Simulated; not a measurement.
# TeWS monolayer, Janus: modes against biaxial strain in the plane of the sheet

Aim: how do the optical modes of TeWS monolayer, Janus shift and split under this strain?

Method: DFT PBEsol, scalar-relativistic, plane waves, PAW; PAW set soft_1.

This is a report of a sequence of runs, with most program output left out.

## (1) The structure

The cell holds 3 atoms: 1 W, 1 S and 1 Te. Its edges and angles: a = 3.300 Å, b = 3.300 Å, c = 30.400 Å, α = 90.0°, β = 90.0°, γ = 120.0°. Vacuum lies along c. The height across the vacuum is the one that the program set for its solve, not the one typed.

## (2) A rough relaxation first

A rough relaxation comes first, because large forces or stress need no tight tolerances yet. The program lengthens the typed cell of 20.0 Å along the normal to 30.4 Å, as its cut-off of the electrostatics needs, and moves no atom.

input.yaml

```yaml
crystal:
  lattice:
    - [3.3, 0.0, 0.0]
    - [-1.65, 2.85788, 0.0]
    - [0.0, 0.0, 20.0]
  atoms:
    - { symbol: W, position: [0.333333, 0.666667, 0.5] }
    - { symbol: S, position: [0.666667, 0.333333, 0.58] }
    - { symbol: Te, position: [0.666667, 0.333333, 0.415] }
  periodic: [true, true, false]
kpoints:
  mp_grid: { grid: [9, 9, 1] }
hamiltonian:
  xc: pbesol
  pseudopotentials: { kind: paw, paw: { folder: soft_1 }, xc_functional: pbe }
scf:
  occupations: { method: gaussian, width: 0.1 }
output:
  forces: true
  stress: true
  eigenvalues: true
relax:
  adjacent_minimum: "off"
  f_tol: 0.05
  max_steps: 80
  cell: { stress_2d_tol: 0.02 }
```

The run is started by

```sh
$ dft run input.yaml --threads 4 --pin off --max-ram 16384MiB --backend cpu --events-out ev --progress --plain --runs-dir out
```

Elapsed: 15 s, on 4 threads of Arm Neoverse V2, shared host; peak memory 0.59 GiB.

Relaxation path:

| step | energy less that of the first step (eV) | largest force component (eV/Å) | volume (Å³) |
| --- | --- | --- | --- |
| 1 | 0.0000 | 5.1320 | 286.70 |
| 2 | -0.2610 | 2.3241 | 289.81 |
| 3 | -0.4329 | 0.6495 | 291.22 |
| 4 | -0.4470 | 0.2225 | 289.15 |
| 5 | -0.4487 | 0.0195 | 289.45 |
| 6* | -0.4489 | 0.0195 | 289.45 |

Relaxation steps marked * repeat the geometry before them on a plane-wave basis chosen anew for their cell, so energy and pressure can jump there.

The run keeps the 6 symmetry operations that it works with, so distortions that break them were not tested.

| cell as run | before | after | change |
| --- | --- | --- | --- |
| a (Å) | 3.300 | 3.316 | +0.5 % |
| b (Å) | 3.300 | 3.316 | +0.5 % |

The atoms that moved most (Å, along periodic axes as changes of fractional coordinates times the final cell, across vacuum about the mean position):

| atom | dx | dy | dz | length |
| --- | --- | --- | --- | --- |
| W1 | 0.000 | 0.000 | 0.110 | 0.110 |
| Te3 | 0.000 | 0.000 | -0.097 | 0.097 |
| S2 | 0.000 | 0.000 | -0.012 | 0.012 |

Final coordinates:

```
W S Te
1.0
     3.31576    0.00000    0.00000
    -1.65788    2.87153    0.00000
     0.00000    0.00000   30.40000
W S Te
1 1 1
Direct
  0.33333 0.66667 0.33255
  0.66667 0.33333 0.38118
  0.66667 0.33333 0.26982
```

This step gave:

```
gap on the k-mesh : 1.400 eV
area per atom     : 3.174 Å²
```

The relaxation ends with a largest force component of 0.020 eV/Å.

## (3) Relaxation

Harmonic phonons are second derivatives at a point where the forces vanish, and they are wanted at zero stress, so atoms and cell are relaxed first.

input.yaml, the sections that differ from step 2:

```yaml
crystal:
  lattice:
    - [3.3157619919, 0.0, 0.0]
    - [-1.657880996, 2.8715341179, 0.0]
    - [0.0, 0.0, 30.4]
  atoms:
    - { symbol: W, position: [0.3333333333, 0.6666666667, 0.3325503201] }
    - { symbol: S, position: [0.6666666667, 0.3333333333, 0.3811803186] }
    - { symbol: Te, position: [0.6666666667, 0.3333333333, 0.2698219929] }
  periodic: [true, true, false]
scf:
  occupations: { method: gaussian, width: 0.02 }
relax:
  adjacent_minimum: "off"
  f_tol: 0.005
  max_steps: 80
  cell: { stress_2d_tol: 0.02 }
# kpoints, hamiltonian, output: as in step 2
```

The job ended after 11 s (4 threads; peak memory 0.59 GiB).

Little changed from the start: no atom moved by 0.005 Å and no cell edge by 0.1 %.

Numbers from this step:

| Property | Result |
| --- | --- |
| gap on the k-mesh | 1.391 eV |
| area per atom | 3.175 Å² |

## (4) Tight relaxation

Phonons need small forces and stress, so the relaxation is finished with tight tolerances on 9×9×1 k points.

input.yaml

```yaml
crystal:
  lattice:
    - [3.3164456352, 0.0, 0.0]
    - [-1.6582228176, 2.8721261703, 0.0]
    - [0.0, 0.0, 30.4]
  atoms:
    - { symbol: W, position: [0.3333333333, 0.6666666667, 0.3325429555] }
    - { symbol: S, position: [0.6666666667, 0.3333333333, 0.38114203] }
    - { symbol: Te, position: [0.6666666667, 0.3333333333, 0.2698676461] }
  periodic: [true, true, false]
kpoints:
  mp_grid: { grid: [9, 9, 1] }
hamiltonian:
  xc: pbesol
  pseudopotentials: { kind: paw, paw: { folder: soft_1 }, xc_functional: pbe }
scf:
  occupations: { method: fixed }
output:
  forces: true
  stress: true
  eigenvalues: true
  write_density: true
  write_potential: true
  elf: true
  volumetric_format: npy
relax:
  adjacent_minimum: "off"
  f_tol: 0.001
  max_steps: 60
  cell: { stress_2d_tol: 0.002 }
```

Elapsed: 8.8 s, on 4 threads; peak memory 0.6 GiB; 32 s of CPU time.

Little changed from the start: no atom moved by 0.005 Å and no cell edge by 0.1 %.

This step gave:

| Item | Value |
| --- | --- |
| gap on the k-mesh | 1.390 eV |

ELF in the ac plane at fractional y = 0.333, with atoms of S and Te within 0.2 Å of it. It is the smooth field of the valence electrons, not physical close to the nuclei.

Ten even steps from '0' (0.00) to '9' (0.84), each cell a mean:
```
00000000000000000
00000000000000000
00000000000000000
00000000000000000
00000000000000000
00000000000000000
00000000000000000
00000000000000000
00000000000000000
00000000000000000
00000000000000000
00000000000000000
00000000000000000
20000124678888764
74112589986556999
43222345666556665
43222344443334454
65324665421111345
52101367888888887
00000001223333211
00000000000000000
00000000000000000
00000000000000000
00000000000000000
```
Columns run along a (3.3 Å), rows up along c (30.4 Å). Atoms in or near the plane, at fractional coordinates: S at (0.67, 0.38), Te at (0.67, 0.27).

Electrostatic potential energy in the ac plane at fractional y = 0.333, with atoms of S and Te within 0.2 Å of it. With pseudopotentials it is smooth inside the atoms' cores, unlike the true potential.

Ten even steps from '0' (-34 eV) to '9' (1 eV), each cell a mean:
```
99999999999999999
99999999999999999
99999999999999999
99999999999999999
99999999999999999
99999999999999999
99999999999999999
99999999999999999
99999999999999999
99999999999999999
99999999999999999
99999999999999999
99999999999999999
99999999999999999
89999886211011237
66555677654444567
76666676655555567
67888751026765002
89999988776666788
99999999999999999
99999999999999999
99999999999999999
99999999999999999
99999999999999999
```
Columns run along a (3.3 Å; values clipped at the 3rd and 97th percentile), rows up along c (30.4 Å). Atoms in or near the plane, at fractional coordinates: S at (0.67, 0.38), Te at (0.67, 0.27).

Valence density in the ac plane at fractional y = 0.333, with atoms of S and Te within 0.2 Å of it. It is the smooth field of the valence electrons, not physical close to the nuclei.

Values in e/Å³, 24 rows by 14 columns, each cell a mean:
```
 0  0  0  0  0  0  0  0  0  0  0  0  0  0
 0  0  0  0  0  0  0  0  0  0  0  0  0  0
 0  0  0  0  0  0  0  0  0  0  0  0  0  0
 0  0  0  0  0  0  0  0  0  0  0  0  0  0
 0  0  0  0  0  0  0  0  0  0  0  0  0  0
 0  0  0  0  0  0  0  0  0  0  0  0  0  0
 0  0  0  0  0  0  0  0  0  0  0  0  0  0
 0  0  0  0  0  0  0  0  0  0  0  0  0  0
 0  0  0  0  0  0  0  0  0  0  0  0  0  0
 0  0  0  0  0  0  0  0  0  0  0  0  0  0
 0  0  0  0  0  0  0  0  0  0  0  0  0  0
 0  0  0  0  0  0  0  0  0  0  0  0  0  0
 0  0  0  0  0  0  0  0  0  0  0  0  0  0
 0  0  0  0  0  0  0  0  0  0  0  0  0  0
 0  0  0  0  0  0  1  1  1  1  1  1  1  1
 0  0  0  0  0  0  1  1  1  1  1  1  1  0
 0  0  0  0  0  0  0  1  1  1  1  1  0  0
 0  0  0  0  0  1  1  3  8 11 10  5  2  1
 0  0  0  0  0  0  0  0  0  0  0  0  0  0
 0  0  0  0  0  0  0  0  0  0  0  0  0  0
 0  0  0  0  0  0  0  0  0  0  0  0  0  0
 0  0  0  0  0  0  0  0  0  0  0  0  0  0
 0  0  0  0  0  0  0  0  0  0  0  0  0  0
 0  0  0  0  0  0  0  0  0  0  0  0  0  0
```
Columns run along a (3.3 Å), rows up along c (30.4 Å). Atoms in or near the plane, at fractional coordinates: S at (0.67, 0.38), Te at (0.67, 0.27).

The largest force component left is 0.55 meV/Å, within the tolerances set.

## (5) Modes at rest

Phonons follow from the second derivative of the energy, found here by linear response.

The modes at rest are the reference of the series.

input.yaml, the sections that differ from step 4:

```yaml
crystal:
  lattice:
    - [3.3164321266, 0.0, 0.0]
    - [-1.6582160633, 2.8721144715, 0.0]
    - [0.0, 0.0, 30.4]
  atoms:
    - { symbol: W, position: [0.3333333333, 0.6666666667, 0.3325443826] }
    - { symbol: S, position: [0.6666666667, 0.3333333333, 0.381140503] }
    - { symbol: Te, position: [0.6666666667, 0.3333333333, 0.2698677459] }
  periodic: [true, true, false]
output:
  eigenvalues: true
phonons:
  method: dfpt
# kpoints, hamiltonian, scf: as in step 4
# relax: removed
```

The job ended after 32 s (4 threads; peak memory 1 GiB; 2 min of CPU time).

Numbers from this step:

| Item | Value |
| --- | --- |
| sum-rule residual before enforcement | 7.68e-5 eV/Å² |
| point group | 3m |
| highest optical mode at the zone centre (no LO-TO term) | 396.1 cm⁻¹ |
| lowest optical zone-centre mode | 153.2 cm⁻¹ |

Without the LO-TO term. Patterns of degenerate modes are one choice out of their space. The modes at Γ (shares of kinetic energy by element, %):

| mode | frequency (cm⁻¹) | symmetry | W % | S % | Te % |
| --- | --- | --- | --- | --- | --- |
| 1 | 0.0 | acoustic | 54 | 9 | 37 |
| 2 | 0.0 | acoustic | 54 | 9 | 37 |
| 3 | 0.0 | acoustic | 54 | 9 | 37 |
| 4 | 153.2 | E | 27 | 11 | 62 |
| 5 | 153.2 | E | 27 | 11 | 62 |
| 6 | 218.0 | A1 | 31 | 6 | 63 |
| 7 | 319.2 | E | 20 | 80 | 1 |
| 8 | 319.2 | E | 20 | 80 | 1 |
| 9 | 396.1 | A1 | 16 | 84 | 0 |

Displacements in mode 4 (153.2 cm⁻¹), the largest set to 1:
```
W1  -0.12 -0.55  0.00
S2  -0.19 -0.84  0.00
Te3  0.22  1.00  0.00
```

Displacements in mode 8 (319.2 cm⁻¹), the largest set to 1:
```
W1   0.00 -0.21  0.00
S2   0.00  1.00  0.00
Te3  0.00  0.05  0.00
```

Before it was imposed, the acoustic sum rule was missed by 7.7e-5 eV/Å². Small misses are needed for a sound result but don't prove that mesh and cutoff are converged. The lowest optical mode is real, 153 cm⁻¹.

## (6) Relaxation of a member: biaxial strain of +5 % in the plane of the sheet

The cell takes a biaxial strain of +5 % in the plane of the sheet. The cell is held, and the atoms relax in it.

input.yaml, the sections that differ from step 5:

```yaml
crystal:
  lattice:
    - [3.4822537329, 0.0, 0.0]
    - [-1.7411268664, 3.0157201951, 0.0]
    - [0.0, 0.0, 30.4]
  atoms:
    - { symbol: W, position: [0.3333333333, 0.6666666667, 0.3324734359] }
    - { symbol: S, position: [0.6666666667, 0.3333333333, 0.3794949769] }
    - { symbol: Te, position: [0.6666666667, 0.3333333333, 0.2715842186] }
  periodic: [true, true, false]
scf:
  occupations: { method: gaussian, width: 0.02 }
output:
  forces: true
  stress: true
  eigenvalues: true
relax:
  adjacent_minimum: "off"
  f_tol: 0.001
  max_steps: 60
# kpoints, hamiltonian: as in step 5
# phonons: removed
```

It took 11 s on 4 threads; peak memory 0.62 GiB.

Step by step:

| step | energy less that of the first step (eV) | largest force component (eV/Å) |
| --- | --- | --- |
| 1 | 0.0000 | 0.1948 |
| 2 | 0.0093 | 0.5676 |
| 3 | -0.0023 | 0.0211 |
| 4 | -0.0023 | 0.0055 |
| 5 | -0.0023 | 0.0001 |

Relaxation step 2 was tried and not accepted.

Forces are held to the 6 operations that the run works with; a distortion that breaks them can't arise in this run.

The atoms that moved most (Å):

| atom | dx | dy | dz | length |
| --- | --- | --- | --- | --- |
| Te3 | 0.000 | 0.000 | 0.012 | 0.012 |
| S2 | 0.000 | 0.000 | -0.012 | 0.012 |

Final coordinates:

```xyz
3
Lattice="3.4823 0.0000 0.0000 -1.7411 3.0157 0.0000 0.0000 0.0000 30.4000" Properties=species:S:1:pos:R:3
W     0.0000    2.0105   10.1067
S     1.7411    1.0052   11.5250
Te    1.7411    1.0052    8.2683
```

Numbers from this step:

* gap on the k-mesh: 0.4227 eV
* area per atom: 3.501 Å²

The largest force component left is 0.057 meV/Å.

## (7) Zone-centre modes of the member: biaxial strain of +5 % in the plane of the sheet

The zone-centre modes follow for biaxial strain of +5 % in the plane of the sheet.

input.yaml, the sections that differ from step 6:

```yaml
crystal:
  lattice:
    - [3.4822537329, 0.0, 0.0]
    - [-1.7411268664, 3.0157201951, 0.0]
    - [0.0, 0.0, 30.4]
  atoms:
    - { symbol: W, position: [0.3333333333, 0.6666666667, 0.3324583981] }
    - { symbol: S, position: [0.6666666667, 0.3333333333, 0.3791109571] }
    - { symbol: Te, position: [0.6666666667, 0.3333333333, 0.2719832762] }
  periodic: [true, true, false]
scf:
  occupations: { method: fixed }
output:
  eigenvalues: true
phonons:
  method: dfpt
# kpoints, hamiltonian: as in step 6
# relax: removed
```

It took 36 s on 4 threads; peak memory 1.1 GiB.

Numbers from this step:

| Quantity | Value |
| --- | --- |
| sum-rule residual before enforcement | 5.93e-5 eV/Å² |
| highest optical mode at the zone centre (no LO-TO term) | 371.3 cm⁻¹ |
| lowest optical zone-centre mode | 150.6 cm⁻¹ |

Without the LO-TO term. Patterns of degenerate modes are one choice out of their space. Modes at Γ, with each element's share of the kinetic energy:

| mode | frequency (cm⁻¹) | symmetry | W % | S % | Te % |
| --- | --- | --- | --- | --- | --- |
| 1 | 0.0 | acoustic | 54 | 9 | 37 |
| 2 | 0.0 | acoustic | 54 | 9 | 37 |
| 3 | 0.0 | acoustic | 54 | 9 | 37 |
| 4 | 150.6 | E | 27 | 11 | 62 |
| 5 | 150.6 | E | 27 | 11 | 62 |
| 6 | 215.7 | A1 | 32 | 5 | 63 |
| 7 | 295.5 | E | 20 | 79 | 1 |
| 8 | 295.5 | E | 20 | 79 | 1 |
| 9 | 371.3 | A1 | 14 | 86 | 0 |

The lowest optical mode is real, 151 cm⁻¹, and the highest lies at 371.3 cm⁻¹.

For the highest optical mode at the zone centre (no LO-TO term), step 5 gave 396 cm⁻¹; this run, with strain 5 %, gives 371 cm⁻¹ (-6 %).

(Continued in part 2 of 2.)

[Logs are printed without paths, hosts, clocks, repeated set-up lines and the standing remarks that a program may print on its own settings, such as how far it seeks lower states.]

[Hosts, paths, dates, database ids (printed as entryN), source tags and the programs' standing remarks are cut or masked in the printed files.]
